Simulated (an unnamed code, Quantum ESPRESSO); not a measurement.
Entries from a set of simulations; values are calculated unless marked as measured.

```
Complex bands of CuCl, zinc blende type, lattice constant set to 5.126 Å
1.0
     3.62463    0.00000    0.00000
     0.00000    3.62463    0.00000
     0.00000    0.00000    5.12600
Cu Cl
2 2
Direct
  0.00000 0.00000 0.00000
  0.50000 0.50000 0.50000
  0.50000 0.00000 0.25000
  0.00000 0.50000 0.75000
# method: plane-wave DFT, LDA, GBRV ultrasoft pseudopotentials (and 2 further levels or steps)
# program: Quantum ESPRESSO 7.5 and the unnamed code
# settings of one run: cutoff 40 Ry, fixed occupations, nbnd 30, SCF threshold 1.00e-9 Ry, gbrv-lda-1.5 potentials, 6×6×6 k-mesh, mpi ranks 2, pools 2, omp threads 1
# notes: The gap holds only 4 points of the energy grid, so peaks are resolved roughly. A semilocal gap is too small, often by a third to a half and by more in narrow-gap crystals, so real barriers decay faster.
# gap on the SCF mesh: 0.73 eV
# smallest κ at mid-gap among the four k points, at the zone centre: 0.110 Å⁻¹
# peak of the smallest κ in the stop band at the zone centre: 0.112 Å⁻¹
# peak of the smallest κ in the stop band at (1/2, 0): 0.402 Å⁻¹
# peak of the smallest κ in the stop band at (1/2, 1/2): 0.563 Å⁻¹
# peak of the smallest κ in the stop band at (1/4, 0): 0.354 Å⁻¹
# energy of the peak at the zone centre, over the highest filled level: 0.34 eV
# peak at the zone centre by the unnamed code: 0.114 Å⁻¹
```

Measured cost (LDA, CuCl, 4 atoms), on shared hosts:

| program | run | k-mesh | cutoff | hardware | runs | wall time |
| --- | --- | --- | --- | --- | --- | --- |
| unnamed code | SCF and transmission | 6×6×6 | 420 eV | 2 threads of Intel Xeon Platinum 8375C at 2.90GHz (Ice Lake) | 1 | 11 s |

Each time is that of one step. Some steps read the files of earlier runs, which need not all be listed here.

[Logs are printed without paths, hosts, clocks, repeated set-up lines and the standing remarks that a program may print on its own settings, such as how far it seeks lower states.]

[Hosts, paths, dates, database ids (printed as entryN), source tags and the programs' standing remarks are cut or masked in the printed files.]

[Maps of the electrostatic potential energy from the unnamed code leave out the sawtooth potential of an applied field or a dipole correction, so their vacuum need not be flat; planar profiles and work functions include it.]
